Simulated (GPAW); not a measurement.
# CN in line between two Os chains: current against bias, fitted and tested on a withheld row

System: CN in line between two Os chains, 14 Os, 1 C and 1 N in the cell. Cell as run: a = 9.000, b = 9.000, c = 34.293 Å, angles 90.0, 90.0, 90.0°, 16 atoms. From the study “CN in line between two Os chains: transmission at several levels”.

Method: GPAW LCAO, PAW setups; Landauer transmission from Green's functions with principal layers (ASE), zero bias; GPAW LCAO, PAW setups; Landauer transmission from Green's functions with principal layers (ASE), zero bias (GPAW 26.7.0). Settings shared by all rows: DZP basis, PBE, grid spacing 0.18 Å, smearing width 0.1 eV, energies (-2, 2, 0.05) eV, broadening 0.0001 eV, 1×1×3 SCF mesh, 10 k-points along the leads, period 11.4 Å, temperature 300 K. The geometry was built from estimated bond lengths and not relaxed, so the numbers describe this model structure. The run had no spin polarisation, so a magnetic state, which chains and small molecules with open shells often have, wasn't tested. Spin-orbit coupling is left out, which matters for the heavy atoms here. The currents use the zero-bias T(E) throughout, which holds only while the bias is small against the distance to the nearest feature.

Current through one cell, from the zero-bias transmission. not self-consistent under bias; the bias window is split evenly.

Computed values, one withheld:

```
bias (V)  current (μA)
     0.1          15.2
     0.2          30.4
     0.5          75.9
       1         151.2
     1.5             ?
       2         299.0
```

**Question.** Choose a law, fit it, and give the withheld current (bias = 1.5 V).

**Law.** With a transmission fixed at zero bias and a window split evenly, the current is odd in the bias: the first term is the conductance and the next ones follow the change of the transmission across the window. In symbols, I = c1 V + c3 V³ + c5 V⁵, with current in μA.

**Fit.** Least squares on 5 rows gives c1 = 152.02, c3 = -0.88306 and c5 = 0.063292.

```csv
bias (V),computed,fit,computed − fit
0.1,15.2,15.20,0.00
0.2,30.4,30.40,0.00
0.5,75.9,75.90,0.00
1,151.2,151.20,0.00
2,299.0,299.00,0.00
```

In this fit the linear term is a conductance of 1.96 G₀ (G₀ = 77.48 μS).

**Prediction.** At bias = 1.5 V the law predicts 225.53 μA. The computed value is 225.6 μA, within one unit of its last digit of the prediction. The row lies between fitted rows, so this is an interpolation. The miss is of the size of the rounding of the printed values.

Cost of the run (GPAW, transmission, PBE, LCAO, Os14CN, 16 atoms, k-mesh 1×1×3, basis dzp, transverse mesh 1×1): 4.6 min of wall time on 1 thread of Arm Neoverse V1, shared host.

[Logs are printed without paths, hosts, clocks, repeated set-up lines and the standing remarks that a program may print on its own settings, such as how far it seeks lower states.]

[Hosts, paths, dates, database ids (printed as entryN), source tags and the programs' standing remarks are cut or masked in the printed files.]
